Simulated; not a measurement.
# TiNb7Al24 (Ti on 12 % of the Nb sites, one arrangement): which shell does photoemission see at 21.2 and 9251.7 eV? (PBE)

The valence band of TiNb7Al24 (Ti on 12 % of the Nb sites, one arrangement) mixes several shells. Work out by hand which one leads the spectrum's area at each photon energy.

Filled states come from the projected DOS of the program (PBE, plane waves); cross sections σ and asymmetry parameters β are those of free atoms in a Dirac–Hartree–Slater calculation. A shell's area is states × σ × angular factor, which is 1 + β·P₂(cos θ) for linear light, with θ = 0° from the polarisation and P₂ = 1.000.

**At 21.2 eV** (states counted from 11.2 eV below the zero; other shells add 13 to the products' sum of 268):

```
shell  filled states a cell  cross section (Mb an electron)     β  angular factor  product  share by hand (%)  share in the simulated spectrum (%)
Al 3s                 18.83                           0.153  2.00            3.00     8.65                  3                                    3
Nb 5s                  3.45                           0.024  1.87            2.87    0.237                  0                                    0
Nb 4d                 33.92                            5.05  0.44            1.44      247                 92                                   92
```

**At 9251.7 eV** (states counted from 12.1 eV below the zero; other shells add 1.2e-05 to the products' sum of 0.000283):

| shell | filled states a cell | cross section (Mb an electron) | β | angular factor | product | share by hand (%) | share in the simulated spectrum (%) |
| --- | --- | --- | --- | --- | --- | --- | --- |
| Al 3s | 18.83 | 2.87e-06 | 2.00 | 3.00 | 0.000162 | 57 | 57 |
| Nb 5s | 3.45 | 5.11e-06 | 2.00 | 3.00 | 5.27e-05 | 19 | 19 |
| Nb 4d | 33.92 | 1.06e-06 | 0.57 | 1.57 | 5.66e-05 | 20 | 20 |

Nb 4d leads at 21.2 eV and Al 3s at 9251.7 eV. Between the two energies σ of Nb 4d changes by a factor 2.1e-7 and that of Al 3s by 1.9e-5, so their ratio moves 89-fold in favour of the second. The simulated spectrum uses the same rule on the energy-resolved DOS, so the two share columns agree within a few points.

Only crystals where the two columns agree within 4 points and the lead is clear are worked in this form. Free-atom cross sections ignore the solid's final states, no escape depth or background enters, and the count of states a shell hangs on the projection.

Run times and hardware (PBE, TiNb7Al24, 32 atoms, k-mesh 4×4×4, cutoff 420 eV), all on 8 threads of Arm Neoverse N1, shared host:

| run | wall time |
| --- | --- |
| relaxation of atoms | 41 s |
| SCF, states at listed k-points, fields at the nuclei and DOS | 70 s |

[Logs are printed without paths, hosts, clocks, repeated set-up lines and the standing remarks that a program may print on its own settings, such as how far it seeks lower states.]
